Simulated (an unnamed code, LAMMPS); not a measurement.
# Hybrid functionals on liquid (K,Li)2CO3 at 900 K (180 atoms), part 3 of 4

Aim: see how levels and forces of liquid (K,Li)2CO3 at 900 K (180 atoms) change from semilocal to hybrid functionals, and at what cost.

unnamed code; Kohn-Sham DFT, PBE, PAW (set soft_2), plane waves.

The cell: 30 C, 90 O, 23 K and 37 Li. The starting topology of bonds comes from the classical model. Only the Γ point is sampled, in a cell whose shortest periodic width is 14 Å.

So far. Step 5 (Functional r2SCAN (500 eV)): Forces differ from the reference by 230 meV/Å r.m.s., 9.6 % of their size; the pressure by -2.6 GPa and the gap by +0.49 eV. It took 9.6 s and 11 cycles; the reference's time can't be set against it, since the two runs asked for unlike analyses. Step 6 (Functional LDA): Forces differ from the reference by 312 meV/Å r.m.s., 13 % of their size; the pressure by -5.2 GPa and the gap by -0.17 eV.

**7. Functional PBE0**

PBE0 mixes in a quarter of exact exchange at all ranges.

This step: Kohn-Sham DFT, PBE0, PAW (set soft_2), plane waves (unnamed code).

input.yaml

```yaml
crystal:
  lattice:
    - [13.62692, 0.0, 0.0]
    - [0.0, 13.62692, 0.0]
    - [0.0, 0.0, 13.62692]
  atoms:
    [... the 180 atom lines of step 3 ...]
kpoints:
  mp_grid: { grid: [1, 1, 1] }
hamiltonian:
  xc: pbe0
scf:
  occupations: { method: fixed }
output:
  forces: true
  stress: true
  populations: true
  dos:
    method: { smearing: { sigma: 0.08 } }
    de: 0.1
    projected: { site_lists: { C: [C], K: [K], Li: [Li], O: [O] } }
  eigenvalues: true
```

Run with:

```sh
> dft run input.yaml --threads 6 --pin off --max-ram 102400MiB --backend cuda --events-out ev --progress --plain --runs-dir out
```

Numbers of over 12 decimals in the logs are rounded to 6 here.

Output:

```text
[...]
GPU FFT provider: cuFFT
GPU libraries: cuBLAS 13.8.2, cuFFT 12.4.0, cuSOLVER 12.3.4
Crystal: 180 atoms, lattice volume = 2530.423 Å³
Basis set: ecut = 420 eV, 49509 PW (Γ), exchange–correlation on 192×192×192 points (8 copies of the dense FFT grid, shifted against one another)
Bands: 669, of which v1, the nominal top of the filled ones, is band 489 counted from 1 (488 counted from 0)
Symmetry: 1 space group operations
[...]
k-points: 1
[...]
GPU buffer pool allocated for 884736 grid points (all kernels)
[...]
SCF iter   1: F=—  HF=-101603.275916 eV  |F-HF|=—  |Δ(HF+E_count)|=         —  Δρ=2.82e-3  dr2=2.77e-1  ethr=1.77e-3  ⟨swp⟩=13.0  Hψ=4686  notcnv=0  reapply=1
[...]
SCF iter   5: F=-101603.365464 eV  HF=-101603.365161 eV  |F-HF|=3.02e-4  |Δ(HF+E_count)|=   2.23e-3  Δρ=1.20e-4  dr2=2.10e-4  ethr=2.11e-8  ⟨swp⟩=4.0  Hψ=3456  notcnv=0
SCF 1 stopped early in 5 iterations: F = -101603.365464 eV  dr2 = 2.10e-4
[...]
GPU FFT provider: cuFFT
GPU libraries: cuBLAS 13.8.2, cuFFT 12.4.0, cuSOLVER 12.3.4
[...]
GPU buffer pool allocated for 884736 grid points (all kernels)
[...]
Exchange kernel: α = 0.2500, full range, Wigner–Seitz truncation, v(0) = 6364.1189 eV·Å³, q-mesh 1×1×1, nearest image of the exchange supercell L = 13.63 Å, pair-density grid 72×72×72, without the augmentation charges, whose exchange is taken in its separable form (sized by the pseudopotential files, [...]
Frozen-core exchange: fock
SCF iter   1: F=—  HF=-101624.024026 eV  |F-HF|=—  |Δ(HF+E_count)|=         —  Δρ=8.00e-3  dr2=1.37e0  ethr=2.15e-7  ⟨swp⟩=13.0  Hψ=5373  notcnv=0  reapply=1
[...]
SCF iter   6: F=—  HF=-101623.997133 eV  |F-HF|=—  |Δ(HF+E_count)|=   1.69e-3  Δρ=1.66e-4  dr2=6.74e-4  ethr=2.15e-7  ⟨swp⟩=4.0  Hψ=2176  notcnv=0
SCF iter   7: F=-101623.996936 eV  HF=-101623.996948 eV  |F-HF|=1.18e-5  |Δ(HF+E_count)|=   1.85e-4  Δρ=4.25e-5  dr2=5.25e-5  ethr=6.57e-8  ⟨swp⟩=4.0  Hψ=1830  notcnv=0
SCF 2 stopped early in 7 iterations: F = -101623.996936 eV  dr2 = 5.25e-5
[...]
hybrid outer 1: dexx = +4.780e-1 eV, tail = 4.48e-4 eV
GPU FFT provider: cuFFT
GPU libraries: cuBLAS 13.8.2, cuFFT 12.4.0, cuSOLVER 12.3.4
GPU buffer pool allocated for 884736 grid points (all kernels)
[...]
Frozen-core exchange: fock
SCF iter   1: F=—  HF=-101623.995404 eV  |F-HF|=—  |Δ(HF+E_count)|=         —  Δρ=5.86e-5  dr2=5.08e-5  ethr=2.29e-7  ⟨swp⟩=8.0  Hψ=1796  notcnv=0
[...]
SCF iter   5: F=—  HF=-101623.995406 eV  |F-HF|=—  |Δ(HF+E_count)|=   4.01e-7  Δρ=1.88e-6  dr2=2.97e-8  ethr=1.19e-11  ⟨swp⟩=12.0  Hψ=2690  notcnv=0  reapply=1
SCF iter   6: F=-101623.995406 eV  HF=-101623.995406 eV  |F-HF|=1.34e-9  |Δ(HF+E_count)|=   7.77e-9  Δρ=5.25e-7  dr2=7.40e-9  ethr=1.55e-11 (applied; sched 2.65e-12)  ⟨swp⟩=2.0  Hψ=1476  notcnv=0
SCF 3 converged in 6 iterations: F = -101623.995406 eV  dr2 = 7.40e-9
[...]
GPU FFT provider: cuFFT
GPU libraries: cuBLAS 13.8.2, cuFFT 12.4.0, cuSOLVER 12.3.4
GPU buffer pool allocated for 884736 grid points (all kernels)
[...]
Frozen-core exchange: fock
SCF iter   1: F=—  HF=-101623.995407 eV  |F-HF|=—  |Δ(HF+E_count)|=         —  Δρ=1.33e-6  dr2=1.70e-8  ethr=4.45e-11  ⟨swp⟩=13.0  Hψ=2837  notcnv=0  reapply=1
[...]
SCF iter   2: F=-101623.995407 eV  HF=-101623.995407 eV  |F-HF|=1.02e-10  |Δ(HF+E_count)|=   5.14e-9  Δρ=2.85e-7  dr2=1.09e-9  ethr=1.55e-11 (applied; sched 1.59e-12)  ⟨swp⟩=2.0  Hψ=1476  notcnv=0
SCF 4 converged in 2 iterations: F = -101623.995407 eV  dr2 = 1.09e-9
[...]
Free energy (F): -101623.995407 eV
Frozen-core exchange: fock
[...]
Internal energy: -101623.995407 eV  (E = F + TS)
E sigma→0 (E₀):  -101623.995407 eV
Fermi energy:    1.744922 eV
[...]
Σ components = -101623.995407   (vs F -101623.995407, Δ=-1.46e-11)
--- Forces (eV/Å), atoms counted from 1 ---
  atom   1  C      3.13550080     3.22469185     3.33728672
  atom   2  O      0.66342111    -3.51005273    -4.17172569
  atom   3  O     -1.97661255     0.65853026     0.57007593
  atom   4  O     -0.92199196    -0.44916047     0.84933605
[...]
atom 180  Li     0.03594803     0.16135670    -0.67288640
  max |Σ_I F_I| component: 4.74e-5 eV/Å
--- Stress (GPa, compression-positive) ---
        2.672971      -0.420084      -0.659579
       -0.420085       2.694214       0.612041
       -0.659581       0.612042       2.513426
  P = ⅓ Tr σ = 2.6269 GPa (26.269 kbar)
--- Band table (eV) ---
[...]
--- Löwdin populations: 180 sites ---
  site symbol       q [e]
     0      C      3.2909
     1      O      6.6794
     2      O      6.7424
[...]
179     Li      2.2320
  spilling = 0.009156 (of n_electrons = 978.000000)
```

It took 2.5 min on 1 × NVIDIA H100 80GB HBM3 with 6 threads of AMD EPYC 7R13 (Zen 3), shared host; peak memory 9.1 GiB; 10 min of CPU time.

That memory is the host's; the program planned up to 8.7 GiB on the GPU.

Forces differ from the reference by 427 meV/Å r.m.s., 18 % of their size; the pressure by -3.2 GPa and the gap by +2.5 eV. It took 2.5 min and 20 cycles; the reference's time can't be set against it, since the two runs asked for unlike analyses.

**8. Functional PBEsol**

PBEsol restores the gradient expansion of exchange for slowly varying densities and usually gives shorter bonds in solids than PBE.

This step: Kohn-Sham DFT, PBEsol, PAW (set soft_2), plane waves (unnamed code).

input.yaml: that of step 7 with these lines changed.

```diff
@@ -10,3 +10,3 @@
 hamiltonian:
-  xc: pbe0
+  xc: pbesol
 scf:
```

Output:

```text
[...]
GPU FFT provider: cuFFT
GPU libraries: cuBLAS 13.8.2, cuFFT 12.4.0, cuSOLVER 12.3.4
Crystal: 180 atoms, lattice volume = 2530.423 Å³
Basis set: ecut = 420 eV, 49509 PW (Γ), exchange–correlation on 192×192×192 points (8 copies of the dense FFT grid, shifted against one another)
Bands: 669, of which v1, the nominal top of the filled ones, is band 489 counted from 1 (488 counted from 0)
Symmetry: 1 space group operations
[...]
k-points: 1
[...]
GPU buffer pool allocated for 884736 grid points (all kernels)
[...]
SCF iter   1: F=—  HF=-100319.936766 eV  |F-HF|=—  |Δ(HF+E_count)|=         —  Δρ=8.05e-3  dr2=1.28e0  ethr=1.77e-3  ⟨swp⟩=5.0  Hψ=2358  notcnv=0  defer=178
[...]
SCF iter  10: F=—  HF=-100319.628574 eV  |F-HF|=—  |Δ(HF+E_count)|=   5.66e-7  Δρ=2.80e-6  dr2=2.02e-7  ethr=1.12e-10  ⟨swp⟩=2.0  Hψ=921  notcnv=0  defer=178
SCF iter  11: F=-100319.628574 eV  HF=-100319.628574 eV  |F-HF|=2.41e-8  |Δ(HF+E_count)|=   1.79e-7  Δρ=1.02e-6  dr2=3.12e-8  ethr=1.02e-11  ⟨swp⟩=16.0  Hψ=4363  notcnv=0
SCF 1 converged in 11 iterations: F = -100319.628574 eV  dr2 = 3.12e-8
[...]
SCF converged after 11 iterations
Free energy (F): -100319.628574 eV
[...]
Internal energy: -100319.628574 eV  (E = F + TS)
E sigma→0 (E₀):  -100319.628574 eV
Fermi energy:    3.375043 eV
[...]
Σ components = -100319.628574   (vs F -100319.628574, Δ=0.00e0)
--- Forces (eV/Å), atoms counted from 1 ---
  atom   1  C      2.77212610     2.90908561     3.39348432
  atom   2  O      0.96877906    -3.70400549    -4.76823552
  atom   3  O     -2.40939589     1.14103917     0.55023594
  atom   4  O     -0.36774394    -0.46846899     1.43165092
[...]
atom 180  Li     0.03160450     0.17245740    -0.66757145
  max |Σ_I F_I| component: 7.13e-5 eV/Å
--- Stress (GPa, compression-positive) ---
        4.048284      -0.551274      -0.454435
       -0.551275       3.747761       0.426459
       -0.454436       0.426459       3.768994
  P = ⅓ Tr σ = 3.8550 GPa (38.550 kbar)
--- Band table (eV) ---
[...]
--- Löwdin populations: 180 sites ---
  site symbol       q [e]
     0      C      3.3572
     1      O      6.6467
     2      O      6.7084
[...]
179     Li      2.2486
  spilling = 0.009535 (of n_electrons = 978.000000)
```

Wall time 4.5 s (1 × NVIDIA H100 80GB HBM3 with 6 threads); peak memory 1.4 GiB.

That memory is the host's; the program planned up to 6.8 GiB on the GPU.

Forces differ from the reference by 113 meV/Å r.m.s., 4.7 % of their size; the pressure by -1.9 GPa and the gap by -0.019 eV.

**9. Functional B3LYP**

B3LYP mixes in a fifth of exact exchange at all ranges, with LYP correlation.

This step: Kohn-Sham DFT, B3LYP, PAW (set soft_2), plane waves (unnamed code).

input.yaml: that of step 8 with these lines changed.

```diff
@@ -10,3 +10,3 @@
 hamiltonian:
-  xc: pbesol
+  xc: b3lyp
 scf:
```

Output:

```text
[...]
GPU FFT provider: cuFFT
GPU libraries: cuBLAS 13.8.2, cuFFT 12.4.0, cuSOLVER 12.3.4
Crystal: 180 atoms, lattice volume = 2530.423 Å³
Basis set: ecut = 420 eV, 49509 PW (Γ), exchange–correlation on 192×192×192 points (8 copies of the dense FFT grid, shifted against one another)
Bands: 669, of which v1, the nominal top of the filled ones, is band 489 counted from 1 (488 counted from 0)
Symmetry: 1 space group operations
[...]
k-points: 1
[...]
GPU buffer pool allocated for 884736 grid points (all kernels)
[...]
SCF iter   1: F=—  HF=-101949.518549 eV  |F-HF|=—  |Δ(HF+E_count)|=         —  Δρ=1.11e-2  dr2=1.87e0  ethr=1.77e-3  ⟨swp⟩=13.0  Hψ=4677  notcnv=0  reapply=1
[...]
SCF iter   5: F=—  HF=-101949.023921 eV  |F-HF|=—  |Δ(HF+E_count)|=   5.12e-3  Δρ=1.82e-4  dr2=4.79e-4  ethr=2.44e-6  ⟨swp⟩=4.0  Hψ=1723  notcnv=0
SCF iter   6: F=-101949.024010 eV  HF=-101949.024067 eV  |F-HF|=5.69e-5  |Δ(HF+E_count)|=   1.47e-4  Δρ=8.38e-5  dr2=1.27e-4  ethr=4.90e-8  ⟨swp⟩=4.0  Hψ=2105  notcnv=0
SCF 1 stopped early in 6 iterations: F = -101949.024010 eV  dr2 = 1.27e-4
[...]
GPU FFT provider: cuFFT
GPU libraries: cuBLAS 13.8.2, cuFFT 12.4.0, cuSOLVER 12.3.4
[...]
GPU buffer pool allocated for 884736 grid points (all kernels)
[...]
Frozen-core exchange: fock
SCF iter   1: F=—  HF=-101996.861649 eV  |F-HF|=—  |Δ(HF+E_count)|=         —  Δρ=6.68e-3  dr2=9.69e-1  ethr=1.29e-7  ⟨swp⟩=13.0  Hψ=5456  notcnv=0  reapply=1
[...]
SCF iter   6: F=—  HF=-101996.770809 eV  |F-HF|=—  |Δ(HF+E_count)|=   5.41e-3  Δρ=2.82e-4  dr2=1.87e-3  ethr=1.26e-7  ⟨swp⟩=6.0  Hψ=2145  notcnv=0
SCF iter   7: F=-101996.770258 eV  HF=-101996.770285 eV  |F-HF|=2.63e-5  |Δ(HF+E_count)|=   5.24e-4  Δρ=5.36e-5  dr2=4.95e-5  ethr=1.26e-7  ⟨swp⟩=4.0  Hψ=1864  notcnv=0
SCF 2 stopped early in 7 iterations: F = -101996.770258 eV  dr2 = 4.95e-5
[...]
hybrid outer 1: dexx = +2.422e-1 eV, tail = 2.43e-4 eV
GPU FFT provider: cuFFT
GPU libraries: cuBLAS 13.8.2, cuFFT 12.4.0, cuSOLVER 12.3.4
GPU buffer pool allocated for 884736 grid points (all kernels)
[...]
Frozen-core exchange: fock
SCF iter   1: F=—  HF=-101996.769667 eV  |F-HF|=—  |Δ(HF+E_count)|=         —  Δρ=5.56e-5  dr2=4.77e-5  ethr=1.24e-7  ⟨swp⟩=8.0  Hψ=1775  notcnv=0
[...]
SCF iter   6: F=—  HF=-101996.769658 eV  |F-HF|=—  |Δ(HF+E_count)|=   1.16e-7  Δρ=1.13e-6  dr2=1.84e-8  ethr=8.38e-12 (applied; sched 1.00e-12)  ⟨swp⟩=13.0  Hψ=2416  notcnv=0  reapply=1
SCF iter   7: F=-101996.769658 eV  HF=-101996.769658 eV  |F-HF|=5.68e-10  |Δ(HF+E_count)|=   5.43e-9  Δρ=2.40e-7  dr2=1.35e-9  ethr=1.53e-11 (applied; sched 1.00e-12)  ⟨swp⟩=2.0  Hψ=1476  notcnv=0
SCF 3 converged in 7 iterations: F = -101996.769658 eV  dr2 = 1.35e-9
[...]
Free energy (F): -101996.769659 eV
Frozen-core exchange: fock
[...]
Internal energy: -101996.769659 eV  (E = F + TS)
E sigma→0 (E₀):  -101996.769659 eV
Fermi energy:    2.066602 eV
[...]
Σ components = -101996.769659   (vs F -101996.769659, Δ=0.00e0)
--- Forces (eV/Å), atoms counted from 1 ---
  atom   1  C      3.10426713     3.11324706     3.37203220
  atom   2  O      0.71024126    -3.57273133    -4.35403796
  atom   3  O     -2.15860150     0.85761495     0.57639823
  atom   4  O     -0.74225257    -0.45596046     1.05345489
[...]
atom 180  Li     0.02630130     0.18785045    -0.69035638
  max |Σ_I F_I| component: 1.97e-4 eV/Å
--- Stress (GPa, compression-positive) ---
        3.822813      -0.446398      -0.604689
       -0.446396       3.744844       0.571423
       -0.604688       0.571422       3.684196
  P = ⅓ Tr σ = 3.7506 GPa (37.506 kbar)
--- Band table (eV) ---
[...]
--- Löwdin populations: 180 sites ---
  site symbol       q [e]
     0      C      3.2860
     1      O      6.6794
     2      O      6.7414
[...]
179     Li      2.2352
  spilling = 0.009195 (of n_electrons = 978.000000)
```

Run time: 2.1 min. Hardware: 1 × NVIDIA H100 80GB HBM3 with 6 threads; peak memory 9.1 GiB; 8.6 min of CPU time.

That memory is the host's; the program planned up to 8.7 GiB on the GPU.

Forces differ from the reference by 327 meV/Å r.m.s., 14 % of their size; the pressure by -2.0 GPa and the gap by +2.0 eV. It took 2.1 min and 20 cycles; the reference's time can't be set against it, since the two runs asked for unlike analyses.

**10. Changed: crystal.symmetry.detect = false**

Changed here: crystal.symmetry.detect = false.

This step: Kohn-Sham DFT, PBE, PAW (set soft_2), plane waves (unnamed code).

input.yaml: that of step 9 with these lines changed.

```diff
@@ -7,2 +7,3 @@
     [... the 180 atom lines of step 3 ...]
+  symmetry: { detect: false }
 kpoints:
@@ -10,3 +11,3 @@
 hamiltonian:
-  xc: b3lyp
+  xc: pbe
 scf:
@@ -18,3 +19,3 @@
   dos:
-    method: { smearing: { sigma: 0.08 } }
+    method: { smearing: { sigma: 0.15 } }
     de: 0.1
```

Output:

```text
[...]
GPU FFT provider: cuFFT
GPU libraries: cuBLAS 13.8.2, cuFFT 12.4.0, cuSOLVER 12.3.4
Crystal: 180 atoms, lattice volume = 2530.423 Å³
Basis set: ecut = 420 eV, 49509 PW (Γ), exchange–correlation on 192×192×192 points (8 copies of the dense FFT grid, shifted against one another)
Bands: 669, of which v1, the nominal top of the filled ones, is band 489 counted from 1 (488 counted from 0)
Symmetry: 1 space group operations
k-points: 1
[...]
GPU buffer pool allocated for 884736 grid points (all kernels)
[...]
SCF iter   1: F=—  HF=-101603.309224 eV  |F-HF|=—  |Δ(HF+E_count)|=         —  Δρ=2.76e-3  dr2=2.73e-1  ethr=1.77e-3  ⟨swp⟩=5.0  Hψ=2335  notcnv=0  defer=178
[...]
SCF iter   9: F=—  HF=-101603.308156 eV  |F-HF|=—  |Δ(HF+E_count)|=   9.72e-7  Δρ=3.25e-6  dr2=2.71e-7  ethr=2.14e-10  ⟨swp⟩=3.0  Hψ=1047  notcnv=0  defer=178
SCF iter  10: F=-101603.308156 eV  HF=-101603.308156 eV  |F-HF|=2.40e-8  |Δ(HF+E_count)|=   1.39e-7  Δρ=1.78e-6  dr2=7.26e-8  ethr=1.02e-11  ⟨swp⟩=16.0  Hψ=4400  notcnv=0
SCF 1 converged in 10 iterations: F = -101603.308156 eV  dr2 = 7.26e-8
[...]
SCF converged after 10 iterations
Free energy (F): -101603.308156 eV
[...]
Internal energy: -101603.308156 eV  (E = F + TS)
E sigma→0 (E₀):  -101603.308156 eV
Fermi energy:    3.451202 eV
[...]
Σ components = -101603.308156   (vs F -101603.308156, Δ=0.00e0)
--- Forces (eV/Å), atoms counted from 1 ---
  atom   1  C      2.75372745     2.85302422     3.45751317
  atom   2  O      1.04813945    -3.86127050    -4.99385102
  atom   3  O     -2.66310988     1.33556804     0.58754433
  atom   4  O     -0.21591846    -0.43907300     1.62881388
[...]
atom 180  Li     0.03416877     0.18105383    -0.67656930
  max |Σ_I F_I| component: 7.51e-5 eV/Å
--- Stress (GPa, compression-positive) ---
        6.023093      -0.597182      -0.386936
       -0.597182       5.574873       0.379419
       -0.386936       0.379419       5.743243
  P = ⅓ Tr σ = 5.7804 GPa (57.804 kbar)
--- Band table (eV) ---
[...]
--- Löwdin populations: 180 sites ---
  site symbol       q [e]
     0      C      3.3464
     1      O      6.6546
     2      O      6.7163
[...]
179     Li      2.2436
  spilling = 0.009341 (of n_electrons = 978.000000)
```

The job ended after 6.3 s (1 × NVIDIA H100 80GB HBM3 with 6 threads; peak memory 1.4 GiB).

That memory is the host's; the program planned up to 6.8 GiB on the GPU.

Forces differ from the reference by 0.001 meV/Å r.m.s., 0 % of their size.

**11. The ladder side by side**

Differences are against the plane-wave reference (Kohn-Sham DFT, PBE, PAW (set soft_2), plane waves), whose r.m.s. force component is 2.40 eV/Å. Times are for 1 × NVIDIA H100 80GB HBM3 with 6 threads of AMD EPYC 7R13 (Zen 3), shared host. The reference's time includes grids, which some other runs skip.

| run | Δ force, r.m.s. (meV/Å) | share of r.m.s. force (%) | Δ pressure (GPa) | Δ gap (eV) | cycles | time | host memory (GiB) | planned on the GPU (GiB) |
| --- | --- | --- | --- | --- | --- | --- | --- | --- |
| reference | - | - | - | - | 10 | 5.3 s | 1.4 | 6.8 |
| functional HSE06 | 425 | 17.7 | -3.11 | 1.70 | 18 | 2.4 min | 9.1 | 8.7 |
| functional r2SCAN (500 eV) | 230 | 9.57 | -2.58 | 0.485 | 11 | 9.6 s | 1.8 | 8.2 |
| functional LDA | 312 | 13.0 | -5.18 | -0.170 | 11 | 6.2 s | 1.4 | 6.9 |
| functional PBE0 | 427 | 17.8 | -3.15 | 2.48 | 20 | 2.5 min | 9.1 | 8.7 |
| functional PBEsol | 113 | 4.72 | -1.93 | -0.019 | 11 | 4.5 s | 1.4 | 6.8 |
| functional B3LYP | 327 | 13.6 | -2.03 | 1.98 | 20 | 2.1 min | 9.1 | 8.7 |
| crystal.symmetry.detect = false | 0.001 | 0 | 0 | 0 | 10 | 6.3 s | 1.4 | 6.8 |

(Part 3 of 4 ends here.)

[Logs are printed without paths, hosts, clocks, repeated set-up lines and the standing remarks that a program may print on its own settings, such as how far it seeks lower states.]

[Hosts, paths, dates, database ids (printed as entryN), source tags and the programs' standing remarks are cut or masked in the printed files.]
